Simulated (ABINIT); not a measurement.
The system is GeCl2, space group P-3m1.

It takes space group P-3m1 (No. 164, trigonal). The conventional cell has a = 3.791 Å, b = 3.791 Å, c = 5.680 Å, α = 90.00°, β = 90.00°, γ = 120.00°. Ge has 6 Cl at 2.63 Å nearest. Nearest to Cl lie 3 Ge at 2.63 Å. Farther neighbours and most contacts between anions are not listed.

```
Ge Cl
1.0
     3.79089    0.00000    0.00000
    -1.89545    3.28301    0.00000
     0.00000    0.00000    5.67984
Ge Cl
1 2
Direct
  0.00000 0.00000 0.00000
  0.33333 0.66667 0.25776
  0.66667 0.33333 0.74224
```

Method: DFT LDA, scalar-relativistic, plane waves, HGH norm-conserving pseudopotentials (ABINIT 10.8.3). Settings: cutoff 24 Ha, 6×6×4 k-mesh, nonlocal form Legendre, fixed occupations, acoustic sum rule “1”, chneut 1.

The structure was built from a prototype and need not be the compound's stable phase.

What does the calculation give for the high-frequency dielectric tensor?

With one main axis (trigonal system), two principal values must be equal and the third, along that axis, is free. The principal values of the high-frequency dielectric tensor are 4.07, 6.01 and 6.01.

High-frequency dielectric tensor:

```
6.01 0.00 0.00
0.00 6.01 0.00
0.00 0.00 4.07
```

Wall times in the study that this comes from, which may hold more runs than are used here (ABINIT, LDA, GeCl2, 3 atoms, k-mesh 6×6×4, cutoff 24 Ha), on shared hosts:

| run | hardware | wall time |
| --- | --- | --- |
| single point | 4 MPI ranks of Arm Neoverse V2 | 3.5 s |
| zone-centre linear response | 4 MPI ranks of Arm Neoverse V2 | 93 s |
| zone-centre analysis | 1 thread of Arm Neoverse V2 | 0.7 s |

Each time is that of one step. Some steps read the files of earlier runs, which need not all be listed here.

[Host names and launcher messages were left out of these logs when they were recorded.]

[Logs are printed without paths, hosts, clocks, repeated set-up lines and the standing remarks that a program may print on its own settings, such as how far it seeks lower states.]

[Hosts, paths, dates, database ids (printed as entryN), source tags and the programs' standing remarks are cut or masked in the printed files.]
